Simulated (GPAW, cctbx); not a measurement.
# Zr4CN3: the scripts behind a bonding study

Short scripts, each with its output. The cell is our own: ordered rocksalt alloy in the eight-atom cube, 1 of 4 N sites given to C.

### 1. Build the all-electron density and subtract free atoms

```text
cell
1.0
     4.612890530    0.000000000    0.000000000
     0.000000000    4.612890530    0.000000000
     0.000000000    0.000000000    4.612890530
Zr N C
4 3 1
Direct
0.500000000 0.000000000 0.000000000
0.500000000 0.500000000 0.500000000
0.000000000 0.000000000 0.500000000
0.000000000 0.500000000 0.000000000
0.000000000 0.500000000 0.500000000
0.500000000 0.000000000 0.500000000
0.500000000 0.500000000 0.000000000
0.000000000 0.000000000 0.000000000
```

```python
import numpy as np
from ase.io import read
from ase.units import Bohr
from gpaw import GPAW, PW, FermiDirac
from gpaw.calculator import GPAW as OldGPAW
from gpaw.mpi import serial_comm, world
from scipy.special import erfc
from scipy.spatial import cKDTree

atoms = read("cell.vasp")
atoms.calc = GPAW(mode=PW(600), xc="PBE", kpts={"size": (7, 7, 7), "gamma": True},
                 occupations=FermiDirac(0.1), maxiter=160, symmetry={"tolerance": 1e-5}, txt="scf.txt")
atoms.get_potential_energy()
rho = atoms.calc.get_all_electron_density(gridrefinement=2)
moments = atoms.get_magnetic_moments() if atoms.calc.get_number_of_spins() == 2 else np.zeros(len(atoms))
total = atoms.get_magnetic_moment() if moments.any() else 0.0
if world.rank == 0:
    free = OldGPAW(mode=PW(600), xc="PBE", txt=None, communicator=serial_comm)
    neutral = atoms.copy()
    neutral.set_initial_magnetic_moments(None)
    free.initialize(neutral)
    free.set_positions(neutral)
    drho = rho - free.get_all_electron_density(gridrefinement=2)
    # GPAW starts from confined atoms: exchange their smooth part for that of the datasets' free atoms
    h = np.stack(np.meshgrid(*[np.fft.fftfreq(n, 1 / n) for n in drho.shape], indexing="ij"), -1)
    gabs = np.linalg.norm(h @ atoms.cell.reciprocal(), axis=-1)
    tails = np.fft.fftn(free.get_pseudo_density(gridrefinement=2))
    g, form, v0 = np.linspace(0, gabs.max(), 1500), {}, 0
    for e in set(atoms.symbols):
        idx = atoms.symbols.search(e)
        d = free.setups[idx[0]].data
        r, w = d.rgd.r_g * Bohr, d.rgd.r_g**2 * d.rgd.dr_g
        j0 = np.sinc(2 * g[:, None] * r)
        smooth = sum(f * p**2 for f, p in zip(d.f_j, d.phit_jg)) + np.sqrt(4 * np.pi) * d.nct_g
        full = sum(f * p**2 for f, p in zip(d.f_j, d.phi_jg)) + np.sqrt(4 * np.pi) * d.nc_g
        phase = sum(np.exp(-2j * np.pi * h @ s) for s in atoms.get_scaled_positions()[idx])
        tails -= np.interp(gabs, g, j0 @ (smooth * w)) * phase * drho.size / atoms.get_volume()
        form[e] = j0 @ (full * w)
        v0 += 2 * np.pi / 3 * 14.3996 * (full * w * r**2).sum() * len(idx)  # V A^3
    tails *= 0.5 * erfc((gabs - 1.8) / 0.25)  # the tails differ at long wavelengths alone
    drho += np.fft.ifftn(tails).real  # crystal minus superposed spherical free atoms
    np.save("drho.npy", drho)
    dv = atoms.get_volume() / drho.size
    print("grid", drho.shape, " electrons %.3f" % (rho.sum() * dv), " moved by bonding %.3f e" % (abs(drho).sum() * dv / 2))
    pts = np.indices(drho.shape).reshape(3, -1).T / drho.shape @ atoms.cell
    shifts = (np.indices((3, 3, 3)).reshape(3, -1).T - 1) @ atoms.cell
    images = (atoms.positions[None] + shifts[:, None]).reshape(-1, 3)
    dist, idx = cKDTree(images).query(pts, k=4)
    out = drho.ravel()[dist[:, 0] > 0.5]
    print("deformation density beyond 0.5 A of the nuclei: max %.3f, min %.3f e/A^3" % (out.max(), out.min()))
    tie = dist < dist[:, :1] + 1e-4
    q = -np.bincount((idx % len(atoms))[tie], (drho.ravel()[:, None] / tie.sum(1, keepdims=True) * tie)[tie], len(atoms)) * dv
    print("atom        x       y       z   Voronoi charge  moment")
    for a, s, c, m in zip(atoms, atoms.get_scaled_positions(), q, moments):
        print("%-2s%-3d %7.4f %7.4f %7.4f %10.3f %10.2f" % (a.symbol, a.index + 1, *s, c, m))
    np.savez("free.npz", g=g, **form)
    print("mean inner potential of superposed free atoms %.3f V" % (v0 / atoms.get_volume()))
    print("total magnetic moment %.3f muB" % total)
```

```console
$ OMP_NUM_THREADS=1 mpirun -n 4 gpaw python run.py > gpaw.log
```

```text
grid (54, 54, 54)  electrons 187.000  moved by bonding 2.049 e
deformation density beyond 0.5 A of the nuclei: max 0.124, min -0.067 e/A^3
atom        x       y       z   Voronoi charge  moment
Zr1    0.5000  0.0000  0.0000      0.439       0.00
Zr2    0.5000  0.5000  0.5000      0.452       0.00
Zr3    0.0000  0.0000  0.5000      0.438       0.00
Zr4    0.0000  0.5000  0.0000      0.439       0.00
N 5    0.0000  0.5000  0.5000     -0.403       0.00
N 6    0.5000  0.0000  0.5000     -0.403       0.00
N 7    0.5000  0.5000  0.0000     -0.403       0.00
C 8    0.0000  0.0000  0.0000     -0.558       0.00
mean inner potential of superposed free atoms 27.348 V
total magnetic moment 0.000 muB
```

Time: 30 s on 4 cores of AMD EPYC 7B13 (Zen 3) (shared host), peak memory 0.95 GiB.

### 2. Fourier-transform the difference

```python
from cctbx import adptbx, crystal, miller, xray
from cctbx.eltbx import tiny_pse
import numpy as np

cs = crystal.symmetry(unit_cell=(4.6129, 4.6129, 4.6129, 90, 90, 90), space_group_symbol='Hall: -P 4 2 3')  # Pm-3m
atoms = [  # label, site, U (iso, or U11 U22 U33 U12 U13 U23 in A^2), occupancy
    ("Zr1", (0.5, 0, 0), 0.0000, 1),
    ("Zr2", (0.5, 0.5, 0.5), 0.0000, 1),
    ("N1", (0, 0.5, 0.5), 0.0000, 1),
    ("C1", (0, 0, 0), 0.0000, 1),
]
xs = xray.structure(crystal_symmetry=cs)
for label, site, u, occ in atoms:
    u = adptbx.u_cif_as_u_star(cs.unit_cell(), u) if isinstance(u, tuple) else u
    xs.add_scatterer(xray.scatterer(label, site=site, u=u, occupancy=occ))
xs.scattering_type_registry(table="wk1995")
drho = np.load("drho.npy")
T = np.array([[1, 0, 0], [0, 1, 0], [0, 0, 1]])  # conventional axes in terms of the primitive ones
dF = np.fft.ifftn(drho) * 98.15659  # electrons a conventional cell, indexed by primitive hkl
ms = miller.build_set(cs, anomalous_flag=False, d_min=0.9).sort("resolution")
iam = ms.structure_factors_from_scatterers(xs, algorithm="direct").f_calc()
p1 = xs.expand_to_p1()
z = np.array([tiny_pse.table(sc.scattering_type).atomic_number() for sc in p1.scatterers()])
x = np.array(p1.sites_frac())
free = np.load("free.npz")
print("static structure factors of the conventional cell: F in electrons, V (Mott-Bethe) in volts")
print("   h  k  l      d  |F| table  |F| free   |F| DFT   change   |V| free  |V| DFT  change %")
for h, d, table in list(zip(ms.indices(), ms.d_spacings().data(), iam.data()))[:26]:
    df = dF[tuple(np.rint(np.linalg.solve(T, h)).astype(int))]
    phase = np.exp(2j * np.pi * x @ h)
    f = sum(np.interp(1 / d, free["g"], free[sc.scattering_type]) * p for sc, p in zip(p1.scatterers(), phase))
    fz = (z * phase).sum()
    c = 14.3996 * d * d / (np.pi * cs.unit_cell().volume())
    v0, v1 = abs(fz - f) * c, abs(fz - f - df) * c
    print("%4d%3d%3d %7.4f %9.3f %9.3f %9.3f %8.3f %9.3f %8.3f %8s" % (h + (d, abs(table), abs(f), abs(f + df), abs(f + df) - abs(f), v0, v1, "%.1f" % (100 * (v1 / v0 - 1)) if v0 > 0.02 else "-")))
```

```console
$ python run.py
```

```text
static structure factors of the conventional cell: F in electrons, V (Mott-Bethe) in volts
   h  k  l      d  |F| table  |F| free   |F| DFT   change   |V| free  |V| DFT  change %
   0  1  0  4.6129     1.079     1.065     0.940   -0.124     0.064    0.059     -8.1
   0  1  1  3.2618     1.073     1.050     0.978   -0.072     0.025    0.011    -56.5
   1  1  1  2.6633   109.713   109.720   108.285   -1.435     7.711    8.186      6.2
   0  2  0  2.3064   138.694   138.528   139.316    0.788    12.041   11.845     -1.6
   0  2  1  2.0630     0.894     0.879     0.930    0.051     0.024    0.014    -41.9
   1  2  1  1.8832     0.826     0.815     0.888    0.073     0.031    0.019    -39.5
   0  2  2  1.6309   119.288   119.336   119.398    0.062     8.404    8.396     -0.1
   1  2  2  1.5376     0.648     0.643     0.681    0.038     0.039    0.035    -10.7
   0  3  0  1.5376     0.648     0.643     0.665    0.022     0.039    0.037     -6.1
   0  3  1  1.4587     0.598     0.594     0.616    0.022     0.040    0.038     -5.4
   1  3  1  1.3908    89.458    89.587    89.878    0.291     3.921    3.895     -0.7
   2  2  2  1.3316   107.178   107.367   107.232   -0.134     6.594    6.605      0.2
   0  3  2  1.2794     0.471     0.469     0.449   -0.020     0.041    0.042      3.8
   1  3  2  1.2328     0.435     0.435     0.425   -0.010     0.040    0.041      1.7
   0  4  0  1.1532    98.871    99.030    99.039    0.008     5.463    5.463     -0.0
   2  3  2  1.1188     0.346     0.349     0.334   -0.016     0.038    0.039      2.4
   0  4  1  1.1188     0.346     0.349     0.304   -0.046     0.038    0.041      7.0
   1  4  1  1.0873     0.321     0.326     0.303   -0.023     0.037    0.038      3.4
   0  3  3  1.0873     0.321     0.326     0.288   -0.038     0.037    0.039      5.6
   1  3  3  1.0583    78.428    78.427    78.507    0.081     2.854    2.850     -0.1
   0  4  2  1.0315    92.733    92.792    92.752   -0.040     4.680    4.682      0.0
   1  4  2  1.0066     0.259     0.268     0.257   -0.011     0.035    0.035      1.5
   2  3  3  0.9835     0.242     0.252     0.222   -0.030     0.034    0.035      4.0
   2  4  2  0.9416    87.893    87.844    87.801   -0.043     4.105    4.107      0.0
   0  4  3  0.9226     0.201     0.214     0.194   -0.020     0.031    0.032      2.5
   0  5  0  0.9226     0.201     0.214     0.216    0.002     0.031    0.031     -0.2
```

Time: 0.72 s on 1 core of AMD EPYC 7B13 (Zen 3) (shared host), peak memory 0.07 GiB.

[Outputs are excerpts: Python notices, other lines and further rows are left out; steps that failed or that the build refused (PBEsol, TPSS) are not shown.]

[Logs are printed without paths, hosts, clocks, repeated set-up lines and the standing remarks that a program may print on its own settings, such as how far it seeks lower states.]
